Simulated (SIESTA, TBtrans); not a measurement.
# Transport through 5 atomic layers of GaAs(001), As-terminated, between Pt(100) leads (relaxed at zero bias, lead layers held), part 3 of 3

Aim: how much does the transmission of 5 atomic layers of GaAs(001), As-terminated, between Pt(100) leads (relaxed at zero bias, lead layers held) hang on the level of theory, and what does each level cost? The current runs along the third cell vector; the first and last atoms are layers of the leads.

SIESTA 5.4.2 and TBtrans 5.4.2; PBE, numerical atomic orbitals (DZP), PseudoDojo norm-conserving files converted to PSML; other levels are named step by step (the session's first sound run).

So far, conductance (G₀): step 5 (T(E) at 0 V, case PBE, DZP, periodic) 0.519. Also open channels of the lead: step 5 4.12.

**6. Self-consistent junction, 0 V, case basis SZP**

This step: PBE, numerical atomic orbitals (SZP), PseudoDojo norm-conserving files converted to PSML; periodic run of the junction (SIESTA 5.4.2).

Changed here: basis SZP. A smaller basis is cheaper as a rule and a larger one more complete; the conductance shows what that is worth. The electrode was run again at this level first.

File DEV.fdf:

```
SystemLabel DEV
NumberOfAtoms 31
NumberOfSpecies 3
%block ChemicalSpeciesLabel
  1 78 Pt
  2 33 As
  3 31 Ga
%endblock ChemicalSpeciesLabel
LatticeConstant 1.0 Ang
%block LatticeVectors
  3.970000 0.000000 0.000000
  0.000000 3.970000 0.000000
  0.000000 0.000000 33.142624
%endblock LatticeVectors
AtomicCoordinatesFormat Ang
%block AtomicCoordinatesAndAtomicSpecies
  0.000000 0.000000 0.992500 1
  1.985000 1.985000 0.992500 1
  1.985000 0.000000 2.977500 1
  0.000000 1.985000 2.977500 1
  0.000000 0.000000 4.962500 1
  1.985000 1.985000 4.962500 1
  1.985000 0.000000 6.947500 1
  0.000000 1.985000 6.947500 1
  0.000000 0.000000 8.944893 1
  1.985000 1.985000 8.892939 1
  1.985000 0.000000 10.853846 1
  0.000000 1.985000 10.994607 1
  -0.000000 -0.000000 12.539251 2
  1.985000 0.000000 14.131068 3
  1.985000 1.985000 15.580886 2
  -0.000000 1.985000 17.028188 3
  -0.000000 -0.000000 18.616760 2
  1.985000 0.000000 20.165675 1
  0.000000 1.985000 20.306018 1
  0.000000 0.000000 22.218155 1
  1.985000 1.985000 22.269993 1
  1.985000 -0.000000 24.230332 1
  0.000000 1.985000 24.211135 1
  0.000000 0.000000 26.195124 1
  1.985000 1.985000 26.195124 1
  1.985000 0.000000 28.180124 1
  0.000000 1.985000 28.180124 1
  0.000000 0.000000 30.165124 1
  1.985000 1.985000 30.165124 1
  1.985000 0.000000 32.150124 1
  0.000000 1.985000 32.150124 1
%endblock AtomicCoordinatesAndAtomicSpecies
XC.Functional GGA
XC.Authors PBE
PAO.BasisSize SZP
PAO.EnergyShift 0.01 Ry
PAO.SplitNorm 0.15
Mesh.Cutoff 300 Ry
ElectronicTemperature 300 K
Spin non-polarized
MaxSCFIterations 200
SCF.MustConverge true
SCF.DM.Tolerance 0.0001
SCF.H.Tolerance 0.001 eV
SCF.Mixer.Method Pulay
SCF.Mixer.Weight 0.05
SCF.Mixer.History 10
WriteMullikenPop 1
%block kgrid.MonkhorstPack
  8 0 0 0.0
  0 8 0 0.0
  0 0 2 0.0
%endblock kgrid.MonkhorstPack
%block TS.Elecs
  Left
  Right
%endblock TS.Elecs
%block TS.Elec.Left
  HS ELEC.TSHS
  DM-init bulk
  chemical-potential Left
  semi-inf-direction -A3
  electrode-position 1
  bulk true
  Eta 0.0001 eV
  Out-of-core true
  tbt.Out-of-core false
%endblock TS.Elec.Left
%block TS.Elec.Right
  HS ELEC.TSHS
  DM-init bulk
  chemical-potential Right
  semi-inf-direction +A3
  electrode-position end -1
  bulk true
  Eta 0.0001 eV
  Out-of-core true
  tbt.Out-of-core false
%endblock TS.Elec.Right
%block TS.ChemPots
  Left
  Right
%endblock TS.ChemPots
%block TS.ChemPot.Left
  mu V/2
  contour.eq
    begin
      C-Left
      T-Left
    end
%endblock TS.ChemPot.Left
%block TS.Contour.C-Left
  part circle
  from -120.0 eV + V/2 to -10 kT + V/2
  points 40
  method g-legendre
%endblock TS.Contour.C-Left
%block TS.Contour.T-Left
  part tail
  from prev to inf
  points 10
  method g-fermi
%endblock TS.Contour.T-Left
%block TS.ChemPot.Right
  mu -V/2
  contour.eq
    begin
      C-Right
      T-Right
    end
%endblock TS.ChemPot.Right
%block TS.Contour.C-Right
  part circle
  from -120.0 eV - V/2 to -10 kT - V/2
  points 40
  method g-legendre
%endblock TS.Contour.C-Right
%block TS.Contour.T-Right
  part tail
  from prev to inf
  points 10
  method g-fermi
%endblock TS.Contour.T-Right
TS.Elecs.Neglect.Principal true
TS.Contours.Eq.Pole 2.5 eV
%block TS.Contours.nEq
  neq
%endblock TS.Contours.nEq
%block TS.Contour.nEq.neq
  part line
  from -|V|/2 - 5 kT to |V|/2 + 5 kT
  delta 0.02 eV
  method mid-rule
%endblock TS.Contour.nEq.neq
Diag.ParallelOverK true
SaveElectrostaticPotential true
DM.UseSaveDM true
SolutionMethod diagon
TS.HS.Save true
```

Command:

```bash
$ OMP_NUM_THREADS=1 mpirun -n 4 siesta DEV.fdf > szp.scf0.out
```

Output:

```text
[...]
initatomlists: Number of atoms, orbitals, and projectors:     31   408   922
siesta: k-grid: Number of k-points = 77
Attempting to read DM from file... Failed...
InitMesh: MESH = 48 x 48 x 360 = 829440
[...]
iscf     Eharris(eV)        E_KS(eV)     FreeEng(eV)     dDmax    Ef(eV) dHmax(eV)
[...]
scf:   34  -105174.523272  -105174.523273  -105174.639595  0.000020 -2.466230  0.001182
   scf:   35  -105174.523271  -105174.523272  -105174.639595  0.000024 -2.466242  0.001517
   scf:   36  -105174.523276  -105174.523274  -105174.639595  0.000023 -2.466218  0.001034
   scf:   37  -105174.523273  -105174.523273  -105174.639595  0.000016 -2.466226  0.000408
[...]
SCF Convergence by DM+H criterion
max |DM_out - DM_in|         :     0.0000155059
max |H_out - H_in|      (eV) :     0.0004078995
SCF cycle converged after 37 iterations
siesta:         Total = -105174.523273
siesta:         Fermi =      -2.466226
Job completed
```

It took 4.5 min on 4 MPI ranks of Arm Neoverse V1, shared host; peak memory 1.2 GiB.

Numbers from this step:

```
free energy  : -105174.6396 eV
Fermi energy : -2.466 eV
orbitals     : 408
lead step    : -0.002342 eV
```

Counted from each run's Fermi level, the end layer's on-site energies lie 0.0023 eV from those of the bulk electrode, a small step on average. The largest force on an atom between the electrode layers is 0.36 eV/Å.

**7. T(E) at 0 V, case basis SZP**

This step: PBE, numerical atomic orbitals (SZP), PseudoDojo norm-conserving files converted to PSML; Hamiltonian of the periodic cell between leads' self-energies (TBtrans 5.4.2).

File TBT.fdf:

```
TS.Voltage 0 eV
TBT.HS DEV.TSHS
%block TBT.k
  14 0 0 0.0
  0 14 0 0.0
  0 0 1 0.0
%endblock TBT.k
%block TBT.Contour.line
  from -1.02 eV to 1.02 eV
  delta 0.04 eV
  method mid-rule
%endblock TBT.Contour.line
TBT.T.Bulk true
TBT.DOS.Gf true
TBT.T.Eig 0
TBT.Elecs.Eta 0.0001 eV
%include DEV.fdf
```

Command:

```bash
$ OMP_NUM_THREADS=1 mpirun -n 4 tbtrans TBT.fdf > szp.tbt0.out
```

Output:

```text
[set-up: chosen lines alone; mixer, timer, moment and ruler lines and repeats of a warning are left out throughout]
                           *  WELCOME TO TBtrans  *
reinit: Reading from file TBT.fdf
reinit: System Label: DEV
tbt: Number of transport k-points = 100
tbt: Electronic temperature (reference)             =  300.0000 K
tbt: No applied bias
tbt:           >> Electrodes <<
tbt: >> Left
tbt:   Chemical shift                               =    0.000000 eV
tbt:   Electronic temperature                       =  300.000000 K
[...]
tbt:   Electronic temperature                       =  300.000000 K
tbt:   Electrode self-energy imaginary Eta          =  0.1000E-03 eV
ts:              >> TBtrans contour <<
 Left principal cell is perfect!
 Right principal cell is perfect!
Region (15): [A]-device
  [ 9 -- 23 ]
  [ 1 -- 8 ]
  [ 9 -- 14 ]
  [ 24 -- 31 ]
  [ 17 -- 23 ]
Region (3): [TRI] device region
tbt: [memory] sum of electrode and sparse: 7.786 MB
tbt: Estimated file size of DEV.TBT.nc: 8.005 MB
[...]
Currents (ensure entire Fermi function window):
Left -> Right, V [V] / I [A]:  0.00000     V /  0.00000     A
Left -> Right, V [V] / P [W]:  0.00000     V /  0.00000     W
```

Elapsed: 2.8 min, on 4 MPI ranks; peak memory 0.22 GiB.

Numbers from this step:

```yaml
transmission_at_the_fermi_level: 0.5227
open_channels_of_the_lead: 4.175
conductance: 0.5159 G₀
conductance_per_area: 2.54e14 S/m²
```

One spin. The transmission by energy, zero at the Fermi level:

| energy (eV) | transmission |
| --- | --- |
| -1.000 | 0.377 |
| -0.920 | 0.399 |
| -0.880 | 0.406 |
| -0.800 | 0.458 |
| -0.720 | 0.481 |
| -0.640 | 0.489 |
| -0.600 | 0.525 |
| -0.520 | 0.534 |
| -0.440 | 0.483 |
| -0.360 | 0.550 |
| -0.320 | 0.554 |
| -0.280 | 0.580 |
| -0.240 | 0.542 |
| -0.160 | 0.546 |
| -0.120 | 0.534 |
| -0.040 | 0.491 |
| 0.000 | 0.523 |
| 0.040 | 0.529 |
| 0.120 | 0.502 |
| 0.160 | 0.500 |
| 0.240 | 0.452 |
| 0.320 | 0.522 |
| 0.360 | 0.451 |
| 0.440 | 0.420 |
| 0.520 | 0.441 |
| 0.600 | 0.429 |
| 0.640 | 0.452 |
| 0.720 | 0.471 |
| 0.800 | 0.501 |
| 0.880 | 0.480 |
| 0.920 | 0.480 |
| 1.000 | 0.514 |

The conductance is 0.516 G0, 0.64 % under that of the case PBE, DZP, periodic. Per area that is a resistance of 0.00394 Ω µm², or 3.45 fΩ m² once the contact resistance of the lead's 4.110 channels (thermal mean) is taken off.

**8. The ladder of levels**

This step: transmission of one junction over levels of basis, functional and code, with cost (SIESTA post-processed).

The levels are set side by side. They share one geometry, unless a row names other leads, so they differ by the settings that each row names.

Times from shared hosts. Ladder, by row:

| level | program | T at E_F, sum over listed spins | conductance (G0) | r.m.s. of T(E) from the first row | core-minutes, all zero-bias steps |
| --- | --- | --- | --- | --- | --- |
| PBE, DZP, periodic | TBtrans | 0.5253 | 0.5192 | 0 | 78.99 |
| basis SZP | TBtrans | 0.5227 | 0.5159 | 0.01154 | 29.86 |

1e-10 stands for smaller values and for energies where a level's lead has no channel. Table of transmission by energy, zero at the Fermi level:

| energy (eV) | PBE, DZP, periodic | basis SZP |
| --- | --- | --- |
| -1.000 | 0.365 | 0.377 |
| -0.920 | 0.393 | 0.399 |
| -0.800 | 0.472 | 0.458 |
| -0.720 | 0.479 | 0.481 |
| -0.600 | 0.517 | 0.525 |
| -0.520 | 0.521 | 0.534 |
| -0.440 | 0.489 | 0.483 |
| -0.320 | 0.558 | 0.554 |
| -0.280 | 0.580 | 0.580 |
| -0.240 | 0.547 | 0.542 |
| -0.160 | 0.548 | 0.546 |
| -0.040 | 0.492 | 0.491 |
| 0.000 | 0.525 | 0.523 |
| 0.040 | 0.533 | 0.529 |
| 0.160 | 0.504 | 0.500 |
| 0.240 | 0.471 | 0.452 |
| 0.320 | 0.538 | 0.522 |
| 0.440 | 0.430 | 0.420 |
| 0.520 | 0.452 | 0.441 |
| 0.600 | 0.456 | 0.429 |
| 0.720 | 0.489 | 0.471 |
| 0.800 | 0.509 | 0.501 |
| 0.920 | 0.495 | 0.480 |
| 1.000 | 0.538 | 0.514 |

**9. Results**

```
conductance, PBE, DZP, periodic                                                      : 0.519 G₀
conductance, basis SZP                                                               : 0.516 G₀
largest force component left on a free atom in the relaxation shown, at its settings : 0.0935 eV/Å
```

In words: The conductance is 0.519 G0 by PBE, DZP, periodic and spans 0.516 (basis SZP) to 0.519 G0 (PBE, DZP, periodic) over the 2 levels of the ladder counted here; side tests aren't counted. So the choice hardly matters here. In the case PBE, DZP, periodic the junction passes 13 % of what the lead's channels allow. Among rungs that give a conductance the cost spans 30 to 79 core-minutes on shared hosts, where costs within about 30 % count as alike and the number of cycles enters too; among the ladder's rungs the cheapest within 10 % of the conductance by PBE, DZP, periodic is basis SZP, a match at the Fermi level that need not hold over the whole curve. The transverse mesh and the energy step were not refined, so the conductance is not shown to be converged. The barrier is strained to the lead's lattice, with one termination and registry; semilocal functionals give it too small a gap. Spin-orbit coupling is left out. Of the session's 8 records, 1 is not shown: repeated electrode runs and relaxations, cycles of the same form as earlier ones, some side tests of settings, or summaries that rest on unsound runs.

[Logs are printed without paths, hosts, clocks, repeated set-up lines and the standing remarks that a program may print on its own settings, such as how far it seeks lower states.]

[Hosts, paths, dates, database ids (printed as entryN), source tags and the programs' standing remarks are cut or masked in the printed files.]

[The hand estimate by Mott's formula is printed only where it lies within 25 % of the full integral.]
